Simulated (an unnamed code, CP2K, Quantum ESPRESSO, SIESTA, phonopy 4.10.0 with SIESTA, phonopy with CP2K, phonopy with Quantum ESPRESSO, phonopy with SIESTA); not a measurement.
# Zr2NF2 (P-3m1): zone-centre modes from displaced atoms, part 2 of 3

Aim: the zone-centre modes of Zr2NF2 (P-3m1) from the forces on displaced atoms, in more than one program.

Quantum ESPRESSO 7.5; DFT LDA, plane waves, GBRV ultrasoft pseudopotentials (first level; the others are named where they enter).

So far, highest optical zone-centre mode (no LO-TO term) (cm⁻¹): step 5 (force constants by phonopy, Quantum ESPRESSO LDA (own cell)) 648.

## Step 7: Displaced cells, SIESTA LDA DZP (own cell)

Level of this step: DFT LDA, numerical atomic orbitals (DZP), PseudoDojo norm-conserving pseudopotentials converted to PSML (SIESTA).

In this tall cell the chosen directions point almost along c, so the in-plane shifts are only some thousandths of an Å and the in-plane and shear modes carry more noise.

forces.py

```python
import os
import numpy as np
from ase.io import read, write
from ase.units import Rydberg
from ase.calculators.siesta import Siesta
from ase.calculators.siesta.parameters import Species
from glob import glob

def calculator(label):
    return Siesta(label='siesta', directory=label, command='mpirun -n 4 siesta < PREFIX.fdf > PREFIX.out', xc='PW92', basis_set='DZP',
                  energy_shift=0.002 * Rydberg, mesh_cutoff=800 * Rydberg, spin='non-polarized', pseudo_path=os.path.abspath('pseudo'), symlink_pseudos=True,
                  species=[Species(symbol=e, basis_set='DZP', pseudopotential=e + '.psml') for e in ['N', 'Zr', 'F']],
                  fdf_arguments={'kgrid.MonkhorstPack': ['12 0 0 0.0', '0 12 0 0.0', '0 0 1 0.0'], 'SCF.DM.Tolerance': 1e-6, 'MaxSCFIterations': 200, 'SCF.MustConverge': True,
                                 'ElectronicTemperature': '0.1 eV', 'SCF.Mixer.Weight': 0.2, 'SCF.Mixer.History': 8, 'Diag.ParallelOverK': True,
                                 'Grid.CellSampling': ['0.5 0.5 0.0', '0.5 0.0 0.5', '0.0 0.5 0.5']})

forces = []
for name in sorted(glob('POSCAR-*')):
    atoms = read(name, format='vasp')
    atoms.calc = calculator(name.replace('POSCAR', 'disp'))
    forces.append(atoms.get_forces())
    print(name, 'energy', round(atoms.get_potential_energy(), 6), 'eV  largest force', round(float(abs(forces[-1]).max()), 5), 'eV/A', flush=True)
np.save('forces.npy', np.array(forces))
```

POSCAR

```
N  Zr F 
 1.0000000000000000
     3.2436770094273806    0.0000000000000000    0.0000000000000000
    -1.6218385047136905    2.8091066918356478    0.0000000000000000
     0.0000000000000000    0.0000000000000000   20.0000000000000000
 N   Zr  F  
   1   2   2
Direct
  0.0000000000000000  0.0000000000000000  0.5000000000000000
  0.3333333333333333  0.6666666666666666  0.5591386000000000
  0.6666666666666665  0.3333333333333333  0.4408614000000000
  0.6666666666666665  0.3333333333333333  0.6237594000000000
  0.3333333333333333  0.6666666666666666  0.3762406000000000
```

displace.py

```python
import phonopy
from phonopy.interface.calculator import read_crystal_structure, write_supercells_with_displacements

cell, info = read_crystal_structure('POSCAR', interface_mode='vasp')
ph = phonopy.Phonopy(cell, supercell_matrix=[1, 1, 1], primitive_matrix='P')
ph.generate_displacements(distance=0.03)
write_supercells_with_displacements('vasp', ph.supercell, ph.supercells_with_displacements)
ph.save('phonopy_disp.yaml')
print(len(ph.supercells_with_displacements), 'displaced supercells of', len(ph.supercell), 'atoms')
```

Run with:

```
$ python displace.py
$ python forces.py
```

Log:

```text
POSCAR-001 energy -4384.916559 eV  largest force 0.36503 eV/A
POSCAR-002 energy -4384.912907 eV  largest force 0.68836 eV/A
POSCAR-003 energy -4384.913191 eV  largest force 0.6884 eV/A
POSCAR-004 energy -4384.917426 eV  largest force 0.31278 eV/A
POSCAR-005 energy -4384.917878 eV  largest force 0.3229 eV/A
```

Hardware: 4 MPI ranks of Arm Neoverse V1, shared host.

Numbers from this step:

| Property | Result |
| --- | --- |
| net force left over, by displaced cell | 9.00e-5, 2.90e-4, 3.90e-4, 6.00e-5, 1.80e-4 eV/Å |

The largest force components lie between 0.31 and 0.69 eV/Å.

## Step 8: From forces to phonons, SIESTA LDA DZP (own cell)

phonons.py

```python
import numpy as np
import phonopy

ph = phonopy.load('phonopy_disp.yaml', produce_fc=False, is_nac=False)
f = np.load('forces.npy')
ph.forces = f - f.mean(axis=1, keepdims=True)
ph.produce_force_constants()
ph.symmetrize_force_constants()
ph.run_qpoints([[0, 0, 0]])
print('THz', np.round(ph.qpoints.frequencies[0], 3))
ph.set_irreps([0, 0, 0], degeneracy_tolerance=0.05)
ph.show_irreps()
```

Run with:

```
$ python phonons.py
```

Log:

```text
THz [-0.     0.     0.     4.887  4.887  6.049  8.287  8.287  8.298  8.298
 12.213 13.528 15.412 19.378 19.378]

-------------------------------
  Irreducible representations
-------------------------------
q-point: [0. 0. 0.]
Point group: -3m
Point group at q-point: -3m

Original rotation matrices:

     1         2         3         4         5         6
 --------  --------  --------  --------  --------  --------
  1  0  0  -1  0  0   0 -1  0   0  1  0  -1  1  0   1 -1  0
  0  1  0   0 -1  0   1 -1  0  -1  1  0  -1  0  0   1  0  0
  0  0  1   0  0 -1   0  0  1   0  0 -1   0  0  1   0  0 -1

     7         8         9        10        11        12
 --------  --------  --------  --------  --------  --------
  0  1  0   0 -1  0   1 -1  0  -1  1  0  -1  0  0   1  0  0
  1  0  0  -1  0  0   0 -1  0   0  1  0  -1  1  0   1 -1  0
  0  0 -1   0  0  1   0  0 -1   0  0  1   0  0 -1   0  0  1

Transformation matrix:

 1.000 -0.000  0.000
 0.000  1.000  0.000
 0.000  0.000  1.000

Rotation matrices after transformation matrix:

     E         i        C3        S6        C3        S6
 --------  --------  --------  --------  --------  --------
  1  0  0  -1  0  0   0 -1  0   0  1  0  -1  1  0   1 -1  0
  0  1  0   0 -1  0   1 -1  0  -1  1  0  -1  0  0   1  0  0
  0  0  1   0  0 -1   0  0  1   0  0 -1   0  0  1   0  0 -1

    C2'       sgd       C2'       sgd       C2'       sgd
 --------  --------  --------  --------  --------  --------
  0  1  0   0 -1  0   1 -1  0  -1  1  0  -1  0  0   1  0  0
  1  0  0  -1  0  0   0 -1  0   0  1  0  -1  1  0   1 -1  0
  0  0 -1   0  0  1   0  0 -1   0  0  1   0  0 -1   0  0  1

Character table:

  1 (  -0.000): Not found. Try adjusting tolerance value in IRREPS.
    ( 3,   0.0) ( 3, 180.0) ( 0,   0.0) ( 0,   0.0) ( 0,   0.0) ( 0,   0.0)
    ( 1, 180.0) ( 1,   0.0) ( 1, 180.0) ( 1,   0.0) ( 1, 180.0) ( 1,   0.0)

  4 (   4.887): Eg
    ( 2,   0.0) ( 2,   0.0) ( 1, 180.0) ( 1, 180.0) ( 1, 180.0) ( 1, 180.0)
    ( 0,   0.0) ( 0,   0.0) ( 0,   0.0) ( 0,   0.0) ( 0,   0.0) ( 0,   0.0)

  6 (   6.049): A1g
    ( 1,   0.0) ( 1,   0.0) ( 1,   0.0) ( 1,   0.0) ( 1,   0.0) ( 1,   0.0)
    ( 1,   0.0) ( 1,   0.0) ( 1,   0.0) ( 1,   0.0) ( 1,   0.0) ( 1,   0.0)

  7 (   8.287): Not found. Try adjusting tolerance value in IRREPS.
    ( 4,   0.0) ( 0,   0.0) ( 2, 180.0) ( 0,   0.0) ( 2, 180.0) ( 0,   0.0)
    ( 0,   0.0) ( 0,   0.0) ( 0,   0.0) ( 0,   0.0) ( 0,   0.0) ( 0,   0.0)

 11 (  12.213): A2u
    ( 1,   0.0) ( 1, 180.0) ( 1,   0.0) ( 1, 180.0) ( 1,   0.0) ( 1, 180.0)
    ( 1, 180.0) ( 1,   0.0) ( 1, 180.0) ( 1,   0.0) ( 1, 180.0) ( 1,   0.0)

 12 (  13.528): A1g
    ( 1,   0.0) ( 1,   0.0) ( 1,   0.0) ( 1,   0.0) ( 1,   0.0) ( 1,   0.0)
    ( 1,   0.0) ( 1,   0.0) ( 1,   0.0) ( 1,   0.0) ( 1,   0.0) ( 1,   0.0)

 13 (  15.412): A2u
    ( 1,   0.0) ( 1, 180.0) ( 1,   0.0) ( 1, 180.0) ( 1,   0.0) ( 1, 180.0)
    ( 1, 180.0) ( 1,   0.0) ( 1, 180.0) ( 1,   0.0) ( 1, 180.0) ( 1,   0.0)

 14 (  19.378): Eu
    ( 2,   0.0) ( 2, 180.0) ( 1, 180.0) ( 1,   0.0) ( 1, 180.0) ( 1,   0.0)
    ( 0,   0.0) ( 0,   0.0) ( 0,   0.0) ( 0,   0.0) ( 0,   0.0) ( 0,   0.0)
```

Worked out from the results:

| Quantity | Value |
| --- | --- |
| highest optical zone-centre mode (no LO-TO term) | 646.4 cm⁻¹ |
| lowest optical zone-centre mode | 163.0 cm⁻¹ |

No LO-TO term; unit eigenvectors of the mass-weighted matrix. The modes at Γ (shares of kinetic energy by element, %):

```csv
mode,frequency (cm⁻¹),N %,Zr %,F %
1,0.0,6,78,16
2,0.0,6,78,16
3,0.0,6,78,16
4,163.0,0,79,21
5,163.0,0,79,21
6,201.8,0,70,30
7,276.4,0,21,79
8,276.4,0,21,79
9,276.8,1,15,84
10,276.8,1,15,84
11,407.4,9,11,80
12,451.3,0,30,70
13,514.1,85,12,4
14,646.4,93,7,0
15,646.4,93,7,0
```

The highest optical mode goes from 648.0 cm⁻¹ in the first level to 646.4 cm⁻¹, in a cell 1.2 % larger.

## Step 9: Side by side: Quantum ESPRESSO LDA GBRV ultrasoft 45 (own cell) and SIESTA LDA DZP (own cell)

Modes are matched by rank at each shared wavevector, so modes of unlike symmetry can be paired where their order differs.

Worked out from the results:

| Quantity | Value |
| --- | --- |
| root-mean-square difference | 3.86 cm⁻¹ |
| largest difference | 7.11 cm⁻¹ |

Mode numbers are those of the first run; the acoustic modes at Γ are left out. Frequencies side by side, by row:

```
q (reciprocal lattice)  mode  Quantum ESPRESSO LDA GBRV ultrasoft 45 (own cell) (cm⁻¹)  SIESTA LDA DZP (own cell) (cm⁻¹)
                 0 0 0     4                                                     166.8                               163
                 0 0 0     5                                                     166.8                               163
                 0 0 0     6                                                     208.9                             201.8
                 0 0 0     7                                                       273                             276.4
                 0 0 0     8                                                       273                             276.4
                 0 0 0     9                                                     274.1                             276.8
                 0 0 0    10                                                     274.1                             276.8
                 0 0 0    11                                                     404.1                             407.4
                 0 0 0    12                                                     444.5                             451.3
                 0 0 0    13                                                     513.2                             514.1
                 0 0 0    14                                                       648                             646.4
                 0 0 0    15                                                       648                             646.4
```

The largest difference on the solved modes is 7.1 cm⁻¹, 1.1 % of the first level's highest frequency, between 209 and 202 cm⁻¹ as paired by rank.

## Step 10: Atoms to rest in the given cell, CP2K LDA DZVP-MOLOPT-SR-GTH

The cell is kept, and the atoms are brought to rest at this level, so that the force constants belong to its own geometry. Gaussian orbitals (DZVP-MOLOPT-SR-GTH) carry the states and a plane-wave grid the density; both limit the forces.

This step: DFT LDA, Gaussian and plane waves, DZVP-MOLOPT-SR-GTH basis, GTH pseudopotentials (CP2K 2026.2).

relax.py

```python
import os
import numpy as np
from ase.io import read, write
from ase.units import Rydberg
from ase.calculators.cp2k import CP2K
from ase.constraints import FixSymmetry
from ase.optimize import BFGS

INP = '''&FORCE_EVAL
 &DFT
  &XC
   &XC_FUNCTIONAL PADE
   &END
  &END
  &MGRID
   REL_CUTOFF 60
  &END
  &QS
   EPS_DEFAULT 1E-12
  &END
  &KPOINTS
   SCHEME MONKHORST-PACK 12 12 1
   GAMMA_CENTERED T
  &END
  &SCF
   EPS_SCF 2E-8
   SCF_GUESS ATOMIC
   ADDED_MOS 10
   &DIAGONALIZATION
   &END
   &MIXING
    METHOD BROYDEN_MIXING
    ALPHA 0.2
    NBUFFER 10
   &END
   &SMEAR
    METHOD FERMI_DIRAC
    ELECTRONIC_TEMPERATURE 1160
   &END
  &END
 &END
&END'''

def calculator(label):
    return CP2K(command='mpirun -n 4 cp2k.psmp -s', label=label, xc=None, basis_set='DZVP-MOLOPT-SR-GTH', basis_set_file='BASIS_MOLOPT',
                potential_file='GTH_POTENTIALS', pseudo_potential='GTH-PADE', cutoff=1200 * Rydberg, max_scf=200,
                stress_tensor=False, print_level='MEDIUM', inp=INP)

atoms = read('POSCAR')
atoms.set_constraint(FixSymmetry(atoms, symprec=1e-3))
atoms.calc = calculator('relax')
opt = BFGS(atoms, trajectory='relax.traj')
if not opt.run(fmax=0.002, steps=80):
    raise RuntimeError('relaxation not converged')
print('cell', atoms.cell.cellpar().round(4), 'volume per atom', round(atoms.get_volume() / len(atoms), 4))
```

POSCAR

```
N  Zr F 
 1.0000000000000000
     3.2237866046304284    0.0000000000000000    0.0000000000000000
    -1.6118933023152142    2.7918810959899307    0.0000000000000000
     0.0000000000000000    0.0000000000000000   20.0000000000000000
 N   Zr  F  
   1   2   2
Direct
  0.0000000000000000  0.0000000000000000  0.5000000000000000
  0.3333333333333333  0.6666666666666666  0.5581852000000000
  0.6666666666666666  0.3333333333333333  0.4418148000000001
  0.6666666666666666  0.3333333333333333  0.6227538000000000
  0.3333333333333333  0.6666666666666666  0.3772462000000000
```

Run with:

```
$ python relax.py
```

Log:

```text
[clock times left out]
Step          Energy          fmax
BFGS:    0    -4165.017537        0.055514
BFGS:    1    -4165.017646        0.036930
BFGS:    2    -4165.017881        0.034201
BFGS:    3    -4165.017930        0.024520
BFGS:    4    -4165.017979        0.005661
BFGS:    5    -4165.017980        0.000725
cell [  3.2238   3.2238  20.      90.      90.     120.    ] volume per atom 36.0017
```

Step by step:

```csv
step,energy less that of the first step (eV),largest force (eV/Å)
1,0.0000,0.0555
2,-0.0001,0.0369
3,-0.0003,0.0342
4,-0.0004,0.0245
5,-0.0004,0.0057
6,-0.0004,0.0007
```

Final coordinates:

```
N Zr F
1.0
     3.22379    0.00000    0.00000
    -1.61189    2.79188    0.00000
     0.00000    0.00000   20.00000
N Zr F
1 2 2
Direct
  0.00000 0.00000 0.50000
  0.33333 0.66667 0.55798
  0.66667 0.33333 0.44202
  0.66667 0.33333 0.62243
  0.33333 0.66667 0.37757
```

Worked out from the results:

```
area per atom : 1.8 Å²
```

The free energy falls by 0.1 meV an atom, and the optimiser's largest gradient ends at 7.2e-4 eV/Å.

## Step 11: Forces on displaced atoms, CP2K LDA DZVP-MOLOPT-SR-GTH

In this tall cell the chosen directions point almost along c, so the in-plane shifts are only some thousandths of an Å and the in-plane and shear modes carry more noise.

forces.py

```python
import os
import numpy as np
from ase.io import read, write
from ase.units import Rydberg
from ase.calculators.cp2k import CP2K
from glob import glob

INP = '''&FORCE_EVAL
 &DFT
  &XC
   &XC_FUNCTIONAL PADE
   &END
  &END
  &MGRID
   REL_CUTOFF 60
  &END
  &QS
   EPS_DEFAULT 1E-12
  &END
  &KPOINTS
   SCHEME MONKHORST-PACK 12 12 1
   GAMMA_CENTERED T
  &END
  &SCF
   EPS_SCF 2E-8
   SCF_GUESS ATOMIC
   ADDED_MOS 10
   &DIAGONALIZATION
   &END
   &MIXING
    METHOD BROYDEN_MIXING
    ALPHA 0.2
    NBUFFER 10
   &END
   &SMEAR
    METHOD FERMI_DIRAC
    ELECTRONIC_TEMPERATURE 1160
   &END
  &END
 &END
&END'''

def calculator(label):
    return CP2K(command='mpirun -n 4 cp2k.psmp -s', label=label, xc=None, basis_set='DZVP-MOLOPT-SR-GTH', basis_set_file='BASIS_MOLOPT',
                potential_file='GTH_POTENTIALS', pseudo_potential='GTH-PADE', cutoff=1200 * Rydberg, max_scf=200,
                stress_tensor=False, print_level='MEDIUM', inp=INP)

forces = []
for name in sorted(glob('POSCAR-*')):
    atoms = read(name, format='vasp')
    atoms.calc = calculator(name.replace('POSCAR', 'disp'))
    forces.append(atoms.get_forces())
    print(name, 'energy', round(atoms.get_potential_energy(), 6), 'eV  largest force', round(float(abs(forces[-1]).max()), 5), 'eV/A', flush=True)
    atoms.calc.close()
np.save('forces.npy', np.array(forces))
```

POSCAR

```
N  Zr F 
 1.0000000000000000
     3.2237866046304284    0.0000000000000000    0.0000000000000000
    -1.6118933023152142    2.7918810959899307    0.0000000000000000
     0.0000000000000000    0.0000000000000000   20.0000000000000000
 N   Zr  F  
   1   2   2
Direct
  0.0000000000000000  0.0000000000000000  0.5000000000000000
  0.3333333333333333  0.6666666666666666  0.5579785000000000
  0.6666666666666666  0.3333333333333333  0.4420215000000000
  0.6666666666666666  0.3333333333333333  0.6224339000000000
  0.3333333333333333  0.6666666666666666  0.3775661000000001
```

displace.py is that of step 7.

Run with:

```
$ python displace.py
$ python forces.py
```

Log:

```text
POSCAR-001 energy -4165.012216 eV  largest force 0.3723 eV/A
POSCAR-002 energy -4165.007705 eV  largest force 0.67945 eV/A
POSCAR-003 energy -4165.007231 eV  largest force 0.72327 eV/A
POSCAR-004 energy -4165.01309 eV  largest force 0.30709 eV/A
POSCAR-005 energy -4165.013484 eV  largest force 0.31177 eV/A
```

Hardware: 4 MPI ranks.

Worked out from the results:

* net force left over, by displaced cell: 4.60e-4, 8.00e-5, 5.00e-5, 0.00575, 0.01645 eV/Å

The largest force components lie between 0.31 and 0.72 eV/Å.

(Part 2 of 3 ends here.)

[Host names and launcher messages were left out of these logs when they were recorded.]

[Logs are printed without paths, hosts, clocks, repeated set-up lines and the standing remarks that a program may print on its own settings, such as how far it seeks lower states.]

[Hosts, paths, dates, database ids (printed as entryN), source tags and the programs' standing remarks are cut or masked in the printed files.]
